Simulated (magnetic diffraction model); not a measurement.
## Which magnetic order? TbTmPtPb2

Space group C2/m (no. 12), a = 11.5810 Å, b = 4.6750 Å, c = 11.1490 Å, β = 118.79°.

| site | atom | x | y | z |
| --- | --- | --- | --- | --- |
| 4i | Pb | 0.0091 | 1/2 | 0.8758 |
| 4i | Pb | 0.1475 | 1/2 | 0.5632 |
| 4i | Pt | 0.7321 | 0 | 0.3734 |
| 4i | Tm | 0.3101 | 1/2 | 0.8934 |
| 4i | Tb | 0.9948 | 0 | 0.6744 |

This is a made-up structure (elements placed in a structure type, unrelaxed), so the numbers test the method and describe no known phase.

Only Tm and Tb are taken to order (form factors of Tm3+ and Tb3+); orders and moment sizes are assumed, and not adapted to the symmetry. Radiation: neutrons of λ = 2.0775 Å, 3° to 40°; isotropic B of 0.25 Å² (Pb), 0.32 Å² (Pt), 0.3 Å² (Tm) and 0.33 Å² (Tb). Simulated constant-wavelength pattern: nuclear and magnetic terms add, the magnetic one as |2.695 fm × Σ f S⊥ exp(2πi Q·r) exp(−B s²)|², summed over all Q at one angle with the factor 1/(sin²θ cos θ). For collinear order S is the moment m, which repeats by lattice and centring translations R with the sign exp(−2πi k·R). Free-ion form factors, Sears's scattering lengths of 1992, no absorption; a label names one of the reflections at its angle. The strongest nuclear line in the range is 100, and lines under 0.2 are left out.

Above the ordering temperature:

| 2θ (°) | index | I |
| --- | --- | --- |
| 12.21 | (0 0 1) | 100.0 |
| 20.69 | (2 0 -1) | 65.8 |
| 24.55 | (0 0 2) | 8.7 |
| 28.32 | (1 1 0) | 33.9 |
| 28.52 | (1 1 -1) | 1.4 |
| 31.61 | (2 0 1) | 20.5 |
| 33.02 | (2 0 -3) | 13.2 |
| 33.20 | (1 1 1) | 5.3 |
| 33.71 | (1 1 -2) | 6.5 |
| 37.20 | (0 0 3) | 0.4 |

Below it (cell unchanged):

```
2θ (°)      I
 12.21  165.8
 20.69  750.0
 23.62   49.5
 24.55    0.2
 24.55  426.5
 28.32   59.0
 28.52   73.4
 31.61   70.6
 33.02   14.5
 33.20    5.3
 33.71   57.6
 37.20   56.9
```

**Question.** Find the propagation vector, then choose among these models:
A. collinear moments along [010], 5.5 μB on Tm and 6.1 μB on Tb; signs + at (0.3101, 1/2, 0.8934), − at (0.6899, 1/2, 0.1066), − at (0.9948, 0, 0.6744), + at (0.0052, 0, 0.3256)
B. collinear moments along [110], 5.5 μB on Tm and 6.1 μB on Tb; signs + at (0.3101, 1/2, 0.8934), − at (0.6899, 1/2, 0.1066), − at (0.9948, 0, 0.6744), + at (0.0052, 0, 0.3256)
C. collinear moments along [010], 5.5 μB on Tm and 6.1 μB on Tb; signs + at (0.3101, 1/2, 0.8934), + at (0.6899, 1/2, 0.1066), + at (0.9948, 0, 0.6744), + at (0.0052, 0, 0.3256)
D. collinear moments along [110], 5.5 μB on Tm and 6.1 μB on Tb; signs + at (0.3101, 1/2, 0.8934), + at (0.6899, 1/2, 0.1066), + at (0.9948, 0, 0.6744), + at (0.0052, 0, 0.3256)

No line moves, and magnetic intensity falls on nuclear lines such as the one at 20.69°, so the magnetic cell equals the chemical primitive cell: k = 0.

Magnetic intensity, observed (below minus above) and for each model:

| 2θ (°) | index | observed | A | B | C | D |
| --- | --- | --- | --- | --- | --- | --- |
| 20.69 | (2 0 -1) | 684.2 | 684.2 | 97.0 | 58.2 | 8.2 |
| 24.55 | (0 0 2) | 417.8 | 417.8 | 417.8 | 19.8 | 19.8 |
| 28.32 | (1 1 0) | 25.1 | 25.1 | 110.2 | 66.2 | 290.6 |
| 28.52 | (1 1 -1) | 72.0 | 72.0 | 298.3 | 5.3 | 22.1 |
| 31.61 | (2 0 1) | 50.1 | 50.1 | 31.4 | 171.1 | 107.2 |
| 33.02 | (2 0 -3) | 1.3 | 1.3 | 0.9 | 254.4 | 167.2 |
| 33.20 | (1 1 1) | <0.2 | <0.2 | <0.2 | 33.3 | 69.9 |
| 33.71 | (1 1 -2) | 51.0 | 51.0 | 103.3 | 5.8 | 11.7 |

Model A matches.

The structure used: k = (0 0 0), collinear moments along [010], 5.5 μB on Tm and 6.1 μB on Tb; signs + at (0.3101, 1/2, 0.8934), − at (0.6899, 1/2, 0.1066), − at (0.9948, 0, 0.6744), + at (0.0052, 0, 0.3256).

[Logs are printed without paths, hosts, clocks, repeated set-up lines and the standing remarks that a program may print on its own settings, such as how far it seeks lower states.]
